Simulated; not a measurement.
# Si(111) with OH, oxygen in 2 back bonds: bands and core levels, part 2 of 3

Wanted: the XPS lines and the band structure of Si(111) with OH, oxygen in 2 back bonds.

DFT, PBE, plane-wave PAW, default files, scalar-relativistic (the session's first sound run).

So far: Set-up; Bands by layer.

## 2. Bands by layer (continued)

A(k,E), total over k along the path and E. Zero: valence-band maximum.

Ten even steps from '_' (0.05 eV⁻¹) to '@' (5.08 eV⁻¹), each cell a mean:
```
==--==**####**######----------==%%**====--::........::++====
::----==##%%%%**++##%%**++++##@@@@**++========------++++--::
....::----++**####**##@@@@@@@@%%++----::::::----====----....
::::::::::--==++****########**==----==--::........==**--::::
==--------==--==++**##**++**##**==--------::::::----------==
------::::......::::::======--::--------======------::------
______________________..::........::--------======::..______
________________________________________..::::..____________
____________________________________________________________
____________________--++**++--::..__________________________
______........::==****%%%%%%##++====--::::........__________
........::::--==++++**++--==**##**========--------::........
::::::::::--======++==::....--============----====--::::::::
--------==++==--++--..______..::----::::--++++++++++++--::--
======++**++==++--::............--====--::::....::----======
++++++++====++==----============--==++++============++**++++
****++++====------::::::::::::::::------======++++++++++****
------::::----::::::::::::::::::::::----::::::::::::::------
........::--::..................::::::::--::................
::::::----::::::..................::::::::::::............::
--====::::::::::::::::::::::::::::::::--::::------------==--
......::::....____________________......------------::::::..
```
Columns: k along the path (Å⁻¹) from 0 to 2.58; rows upwards: E (eV) from -7.09 to 5.21.

A(k,E), top over k along the path and E. Zero: valence-band maximum.

Ten even steps from '0' (0.01 eV⁻¹) to '9' (1.44 eV⁻¹), each cell a mean:
```
333344566533333366532111112333
222223445677877764333222223322
111222234344444432211122221111
111111222332223222221111111111
211112222234543322121111111112
111111122232112211122211111121
000000000012221111111122110000
000000000000000000000000000000
000000000000000000000000000000
000000000001211000000000000000
111111223444444433222222111111
111122233322222333322222222111
222222222221112222112222222222
122222122212221222222222222221
544455665544444445554433333445
666677777899999987788888877766
667776666555555555555566666666
666666666666666555555566667766
333333344333223445544432222333
333333322222222222232233322233
444332222211111222332222233344
222211111111111111223444444322
```
Columns: k along the path (Å⁻¹) from 0 to 2.58; rows upwards: E (eV) from -7.09 to 5.21.

A(k,E), middle over k along the path and E. Zero: valence-band maximum.

Ten even steps from '0' (0.02 eV⁻¹) to '9' (2.26 eV⁻¹), each cell a mean:
```
335766456622122374222211112443
222589964453334775445544334432
112346788767678854322333443311
222233456689998544432211247422
544555556787667643344222344345
544332222234553343334543343455
000000000001221123443345631000
000000000000000000002232000000
000000000000000000000000000000
000000000035664210000000000000
000111124568996444332211100000
111122346677458874344433322111
333323454552113455665444433333
333345545400000333224677765333
344564442000000023322111233443
222322321111111112322222223322
444332232111111113211222223444
322122311000000001231000011123
011123100000000001123100000110
222321111100000111112221111112
344212211112222111221233333333
111221000000000000112322222211
```
Columns: k along the path (Å⁻¹) from 0 to 2.58; rows upwards: E (eV) from -7.09 to 5.21.

A(k,E), bottom over k along the path and E. Zero: valence-band maximum.

Values in eV⁻¹, 12 rows by 16 columns, each cell a mean:
```
0.63 0.82 1.41 1.42 1.23 1.06 0.48 0.60 1.53 1.19 0.90 0.60 0.38 0.45 0.94 0.72
0.29 0.50 0.68 1.04 1.24 1.50 2.02 1.94 1.01 0.58 0.42 0.48 0.57 0.70 0.67 0.29
0.59 0.45 0.42 0.49 0.67 0.91 0.81 0.91 0.89 0.57 0.56 0.45 0.41 0.65 0.47 0.58
0.07 0.08 0.06 0.05 0.05 0.08 0.31 0.17 0.12 0.38 0.53 0.72 0.77 0.42 0.16 0.08
0.01 0.01 0.01 0.02 0.03 0.06 0.16 0.10 0.04 0.03 0.04 0.06 0.06 0.02 0.01 0.01
0.02 0.03 0.05 0.09 0.35 0.96 1.45 1.31 0.67 0.37 0.15 0.08 0.06 0.03 0.03 0.02
0.11 0.14 0.22 0.60 0.88 0.88 0.39 0.61 0.95 0.76 0.78 0.67 0.63 0.39 0.14 0.10
0.38 0.49 0.89 0.79 0.73 0.17 0.04 0.05 0.40 0.53 0.40 0.52 0.56 0.76 0.64 0.40
1.30 1.23 0.85 0.66 0.30 0.25 0.24 0.24 0.25 0.54 0.73 0.69 0.73 0.79 1.09 1.29
0.31 0.23 0.19 0.26 0.17 0.14 0.13 0.14 0.14 0.22 0.23 0.16 0.14 0.15 0.21 0.30
0.06 0.22 0.36 0.31 0.34 0.29 0.23 0.26 0.32 0.36 0.36 0.25 0.06 0.06 0.06 0.06
0.42 0.37 0.37 0.25 0.19 0.23 0.30 0.26 0.20 0.21 0.32 0.46 0.52 0.51 0.45 0.42
```
Columns: k along the path (Å⁻¹) from 0 to 2.58; rows upwards: E (eV) from -7.09 to 5.21.

Peaks of A(k,E) at the labelled points: for each region the eleven nearest the zero at most, each over 6 % of that point's highest, less those above the energy where the solved bands run out; weight and spread sum the levels within three half widths or 0.3 eV, so near peaks share levels. Peaks of the spectral function, the first 40 of 132 rows:

```csv
point,weight on,E (eV),A (1/eV),weight near the peak,rms spread of levels (eV)
K,total,-2.31,2.94,0.861,0.082
K,total,-2.01,1.242,0.683,0.162
K,total,-1.81,1.776,0.911,0.157
K,total,-1.57,1.564,0.831,0.151
K,total,-1.01,0.762,0.369,0.142
K,total,-0.83,0.968,0.409,0.137
K,total,-0.67,0.608,0.284,0.084
K,total,2.05,1.667,0.986,0.088
K,total,2.23,3.226,1.122,0.11
K,total,2.55,1.686,1.015,0.131
K,total,2.77,2.953,1.627,0.142
K,top,-2.51,0.374,0.139,0.169
K,top,-2.23,0.25,0.151,0.206
K,top,-1.81,0.551,0.286,0.153
K,top,-1.57,0.498,0.271,0.154
K,top,-1.35,0.247,0.145,0.148
K,top,-1.21,0.256,0.122,0.135
K,top,-1.01,0.358,0.178,0.146
K,top,-0.83,0.433,0.205,0.144
K,top,-0.65,0.323,0.142,0.087
K,top,2.05,0.282,0.153,0.091
K,top,2.23,0.491,0.189,0.123
K,middle,-2.31,1.815,0.515,0.069
K,middle,-2.01,0.694,0.373,0.164
K,middle,-1.81,0.935,0.508,0.161
K,middle,-1.57,0.895,0.457,0.149
K,middle,-1.01,0.32,0.157,0.137
K,middle,-0.83,0.438,0.167,0.128
K,middle,2.05,1.113,0.692,0.086
K,middle,2.23,2.247,0.767,0.105
K,middle,2.55,0.945,0.542,0.132
K,middle,2.77,1.554,0.853,0.143
K,middle,2.93,1.682,0.81,0.126
K,bottom,-3.87,2.322,1.104,0.169
K,bottom,-3.63,1.491,0.848,0.137
K,bottom,-3.15,1.633,0.58,0.096
K,bottom,-2.31,0.866,0.232,0.054
K,bottom,-1.83,0.254,0.094,0.144
K,bottom,2.23,0.472,0.158,0.115
K,bottom,2.79,1.009,0.56,0.139
```

The DOS has structure finer than the step of the table below, so its rows give means over 1 eV, whole bins alone (the curve runs from -22.8 to 4.94 eV). Peaks (eV: height): total -3.8: 28.7, -2.5: 22.7, 3.3: 21.7, 4.4: 29.9; Si 3p -3.8: 13.2, -2.5: 17.9, -1.5: 15.5, 4.3: 15.3; O 2p -7.9: 7.24, -4.6: 7.81, -3.8: 10.3, -3.0: 7.39; Si 3s -10.6: 5.67, -9.7: 6.67, -9.2: 9.16, -8.6: 5.72; H 1s -20.3: 1.95, -7.9: 1.86, -3.9: 2.71, 4.3: 1.56.

The DOS by E, zero at the valence-band maximum; means over each step; values in states/eV/cell:

```
E (eV)   total    Si 3p     O 2p    Si 3s     H 1s     O 2s
   -22       0        0        0        0        0        0
   -21    3.12    0.288   0.0736    0.364    0.225     2.14
   -20    8.64    0.862    0.187    0.309    0.825     6.39
   -19   0.245   0.0358  0.00360  0.00937  0.00192    0.193
   -18       0        0        0        0        0        0
   -17       0        0        0        0        0        0
   -16       0        0        0        0        0        0
   -15       0        0        0        0        0        0
   -14       0        0        0        0        0        0
   -13       0        0        0        0        0        0
   -12  0.0517  0.00323   6.2e-4   0.0464   9.8e-4   7.7e-5
   -11    3.26    0.556    0.188     2.41   0.0622   0.0138
   -10    8.30     1.71     1.23     5.00    0.247   0.0542
    -9    10.7     2.42     2.02     5.57    0.559   0.0551
    -8    9.69     2.26     3.12     3.28    0.812    0.119
    -7    7.16     2.78     1.44     2.40    0.342    0.115
    -6    11.7     4.89     2.30     3.42    0.756    0.222
    -5    10.1     3.40     4.51     1.41    0.358    0.267
    -4    18.6     8.30     7.34     1.29     1.23    0.198
    -3    17.1     10.0     5.35    0.894    0.490   0.0620
    -2    16.7     13.8     1.39    0.835    0.376   0.0336
    -1    12.4     10.4     1.19    0.359    0.197   0.0434
     0    2.25     2.02    0.134   0.0241  0.00475  0.00659
     1    1.75    0.987   0.0208    0.470   0.0277  0.00822
     2    10.8     5.95    0.296     2.54    0.230    0.168
     3    17.9     10.3    0.345     3.08    0.582    0.214
     4    20.9     11.6    0.301     2.48    0.913    0.211
```

This run's widths, added to any smearing of the DOS itself: Gaussian 0.35 eV, Lorentzian 0.2 eV plus 0.05 an eV of depth. The intensity by binding energy, zero at the valence-band maximum; values in % of the maximum within 13 eV:

```csv
binding energy (eV),21.2 eV,100 eV,1486.7 eV,2150 eV,9251.7 eV
0,4.16,5.51,9.60,7.59,3.48
2,25.7,30.7,55.1,44.9,24.1
4,85.7,86.3,70.9,58.2,35.4
6,34.9,38.1,81.4,76.7,67.5
8,41.2,40.7,75.2,72.0,66.6
10,17.6,20.4,83.9,84.0,83.9
12,-,2.43,11.3,11.3,11.0
14,-,1.23,4.23,3.95,3.23
16,-,1.52,5.34,4.75,3.26
18,-,4.34,16.1,14.0,8.71
20,-,39.3,147,128,77.6
22,-,6.93,26.2,22.8,14.1
```

Maxima picked by a test of local sharpness, so broad peaks and shoulders can be missing; peaks within 0.45 eV of a curve's cut are left out. Valence peaks, by row:

| photon energy (eV) | binding energy (eV) | height (% of the maximum within 13 eV) | main shell | its share (%) |
| --- | --- | --- | --- | --- |
| 21.2 | 7.886 | 42.45 | O 2p | 84.87 |
| 21.2 | 3.636 | 100 | O 2p | 93.74 |
| 100 | 20.24 | 41.66 | O 2s | 92.37 |
| 100 | 7.886 | 41.94 | O 2p | 82.22 |
| 100 | 3.636 | 100 | O 2p | 89.7 |
| 100 | 1.536 | 30.56 | O 2p | 58.79 |
| 1487 | 20.24 | 156.5 | O 2s | 95.19 |
| 1487 | 9.286 | 100 | Si 3s | 85.89 |
| 1487 | 7.986 | 75.27 | Si 3s | 72.91 |
| 1487 | 6.186 | 85.01 | Si 3s | 65.98 |
| 1487 | 4.536 | 66.58 | Si 3s | 36.87 |
| 1487 | 3.736 | 77.56 | Si 3p | 31.7 |
| 1487 | 2.536 | 61.3 | Si 3p | 54.09 |
| 1487 | 1.636 | 56.3 | Si 3p | 63.83 |
| 2150 | 20.24 | 135.7 | O 2s | 94.88 |
| 2150 | 9.286 | 100 | Si 3s | 89.79 |
| 2150 | 6.186 | 80.59 | Si 3s | 73.04 |
| 2150 | 4.586 | 55.86 | Si 3s | 46.14 |
| 2150 | 3.736 | 63.11 | Si 3s | 40.21 |
| 2150 | 2.536 | 50.37 | Si 3p | 49.55 |
| 2150 | 1.636 | 45.74 | Si 3p | 58.73 |
| 9252 | 20.24 | 82.58 | O 2s | 93.11 |
| 9252 | 9.286 | 100 | Si 3s | 96.75 |
| 9252 | 6.186 | 71.99 | Si 3s | 88.99 |
| 9252 | 3.786 | 37.62 | Si 3s | 71.05 |
| 9252 | 2.536 | 28.57 | Si 3s | 69.09 |

From the valence-band maximum. The planar mean, electrostatic potential by z:

z (Å), planar mean, electrostatic potential (eV) and a bar from the least value:
```
      0.0        4.9 ##############################
      0.5        4.8 ##############################
      1.0        4.8 #############################
      1.5        4.8 #############################
      2.0        4.8 #############################
      2.5        4.8 #############################
      3.0        4.8 #############################
      3.5        4.8 #############################
      4.0        4.8 #############################
      4.5        4.7 #############################
      5.0        4.7 #############################
      5.5        4.7 #############################
      6.0        4.6 #############################
      6.5        4.1 ############################
      7.0        2.2 #########################
      7.5        1.9 ########################
      8.0       -4.0 #############
      8.5       -9.6 ###
      9.0      -10.9 
      9.5       -6.8 ########
     10.0        0.1 #####################
     10.5        2.1 #########################
     11.0       -1.9 #################
     11.5       -8.5 #####
     12.0      -11.1 
     12.5       -8.3 #####
     13.0       -1.9 #################
     13.5        2.0 ########################
     14.0        0.0 #####################
     14.5       -6.3 #########
     15.0      -10.6 #
     15.5       -9.8 ##
     16.0       -6.2 #########
     16.5       -0.6 ####################
     17.0       -0.1 ####################
     17.5       -1.2 ##################
     18.0        2.9 ##########################
     18.5        4.7 #############################
     19.0        5.0 ##############################
     19.5        5.0 ##############################
     20.0        5.0 ##############################
     20.5        5.0 ##############################
     21.0        5.0 ##############################
     21.5        5.0 ##############################
     22.0        5.0 ##############################
     22.5        5.0 ##############################
     23.0        5.0 ##############################
     23.5        5.0 ##############################
     24.0        5.0 ##############################
     24.5        4.9 ##############################
     25.0        4.9 ##############################
```

The intensity has structure finer than the step of the table below, so its rows give means over 1 eV, whole bins alone (the curve runs from -22.8 to 1.44 eV). Peaks (eV: height): O K -7.9: 39.1, -3.7: 99.8; O K, E along x -7.9: 46.7, -3.7: 92.6; O K, E along y -3.5: 140; O K, E along z -7.9: 42.6, -4.6: 98.5; Si K-beta -1.7: 99.9.

Shapes are the site's partial DOS without matrix elements, which overweights lines from ligand s bands. The intensity by emission energy less the core level's binding energy, zero at the valence-band maximum; means over each step; 7 of 9 lines; values in % of the unpolarised maximum:

```csv
emission energy less the core level's binding energy (eV),O K,"O K, E along x","O K, E along y","O K, E along z",Si K-beta,"Si K-beta, E along x","Si K-beta, E along y"
-22,0.344,0.448,0.306,0.277,0.943,0.764,0.703
-21,0.994,1.41,0.880,0.694,2.38,1.75,1.59
-20,1.35,2.05,1.14,0.856,3.37,1.98,2.66
-19,0.566,0.761,0.502,0.436,1.78,1.09,1.84
-18,0.316,0.382,0.279,0.288,0.846,0.628,0.834
-17,0.292,0.325,0.257,0.294,0.645,0.554,0.627
-16,0.326,0.346,0.285,0.346,0.641,0.597,0.628
-15,0.400,0.414,0.348,0.439,0.733,0.715,0.726
-14,0.534,0.540,0.461,0.600,0.930,0.932,0.929
-13,0.788,0.780,0.675,0.909,1.34,1.36,1.34
-12,1.44,1.37,1.23,1.72,2.48,2.56,2.49
-11,4.58,4.07,4.01,5.65,6.50,6.87,6.66
-10,14.4,12.9,12.4,18.1,13.3,14.3,14.0
-9,23.7,21.8,17.0,32.1,17.7,19.4,18.6
-8,32.7,37.3,24.5,36.3,19.4,18.9,19.2
-7,23.6,32.0,20.2,18.8,26.0,25.4,25.8
-6,30.9,41.2,21.3,30.3,34.9,34.5,32.6
-5,53.7,53.0,38.2,69.9,34.7,34.6,33.2
-4,84.3,79.9,92.4,80.6,61.0,56.6,56.8
-3,65.5,46.1,106,44.0,81.0,80.9,80.1
-2,22.0,20.2,29.0,16.7,99.4,103,100
-1,15.8,17.8,19.1,10.5,76.5,83.7,83.9
0,3.70,3.99,4.83,2.28,25.4,31.2,32.7
```

Window up to 4.9 eV. Shell moments, by row:

```
element  shell  occupied states an atom  centre of occupied part (eV)  rms width of occupied part (eV)  centre up to the window's top (eV)  rms width up to the window's top (eV)
      O     2s                    1.653                        -18.49                            4.826                                 -17                                  7.216
      O     2p                    5.079                        -5.183                            2.724                              -4.866                                  3.127
      H     1s                   0.8107                        -8.014                            5.882                              -4.781                                  7.292
     Si     3s                    1.151                        -8.036                            3.155                               -5.09                                  5.655
     Si     3p                    2.654                        -3.989                            3.385                              -1.377                                  4.515
```

The broadened DOS, unweighted empty DOS by E, zero at the valence-band maximum; read off at these points:

```csv
E (eV),"broadened DOS, unweighted empty DOS (states/eV/cell)"
-0.96,0
-0.76,0
-0.56,0
-0.46,0
-0.26,0
-0.06,0
0.04,0
0.14,0
0.34,4.3e-4
0.54,0.0100
0.64,0.0375
0.84,0.315
1.04,1.37
1.24,3.16
1.44,4.51
1.64,6.05
1.74,7.54
1.94,11.4
2.14,13.7
2.34,13.6
2.54,13.6
2.74,15.9
2.84,17.5
3.04,19.6
3.14,19.8
3.24,19.6
3.44,18.0
3.64,17.0
3.84,17.8
3.94,19.0
4.14,22.5
4.34,25.9
```

Recipe: projected DOS times atomic cross section and asymmetry factor (linear light, 54.7° from the polarisation), occupied states only, Fermi edge at 20 K, a Lorentzian width of 0.2 eV growing by 0.05 eV per eV of binding energy, and a resolution of 0.35 eV. Each atom is damped by exp[−depth/(λ cos θ)], θ = 45° from the normal, λ from the universal curve. Curves are cut 10 eV under the photon energy, above any shell that the free atom's threshold puts out of reach, or at the lower edge of the window: 11.2 eV at 21.2 eV, 22.8 eV at 100 eV, 22.8 eV at 1486.7 eV, 22.8 eV at 2150 eV and 22.8 eV at 9251.7 eV. Matrix elements of the solid and inelastic losses aren't modelled, nor non-dipole terms, which matter above 3 keV.

Share of each shell in the spectrum's area (%), by photon energy:

| shell | 21.2 eV | 100 eV | 1486.7 eV | 2150 eV | 9251.7 eV |
| --- | --- | --- | --- | --- | --- |
| O 2s | 0.0 | 19.2 | 36.0 | 34.6 | 27.4 |
| O 2p | 88.2 | 65.3 | 7.5 | 5.1 | 1.0 |
| H 1s | 5.0 | 0.4 | 0.1 | 0.0 | 0.0 |
| Si 3s | 1.8 | 4.9 | 40.9 | 47.4 | 67.0 |
| Si 3p | 4.9 | 10.2 | 15.5 | 12.9 | 4.7 |

Cross sections used, in Mb an electron:

```
shell  21.2 eV  100 eV  1486.7 eV  2150 eV  9251.7 eV
 O 2s        -    0.26     9.4e-4   3.5e-4     4.8e-6
 O 2p      2.7    0.29     6.3e-5   1.6e-5     5.3e-8
 H 1s      1.9   0.019     3.0e-6   8.7e-7     6.0e-9
Si 3s     0.13   0.076     5.3e-4   2.3e-4     4.8e-6
Si 3p     0.15   0.070     8.8e-5   2.7e-5     1.4e-7
```

Regions along c: top from 15.1 to 21.7 Å, middle from 9.9 to 15.0 Å, bottom from 3.0 to 9.9 Å. The top region's edge passes close to a layer, so the weights are only a guide.

The largest force component on a free atom is 0.025 eV/Å, so the atoms are at rest for these settings too.

Run time: 3.8 min on 4 threads of Intel Xeon at 2.80GHz (Skylake/Cascade Lake), shared host (SCF, states at listed k-points, fields at the nuclei and DOS, PBE, Si12H4O3, 38 atoms, k-mesh 3×3×1, cutoff 420 eV).

(Continued in part 3 of 3.)

[Logs are printed without paths, hosts, clocks, repeated set-up lines and the standing remarks that a program may print on its own settings, such as how far it seeks lower states.]

[Hosts, paths, dates, database ids (printed as entryN), source tags and the programs' standing remarks are cut or masked in the printed files.]

[Maps of the electrostatic potential energy from the program leave out the sawtooth potential of an applied field or a dipole correction, so their vacuum need not be flat; work functions include it.]
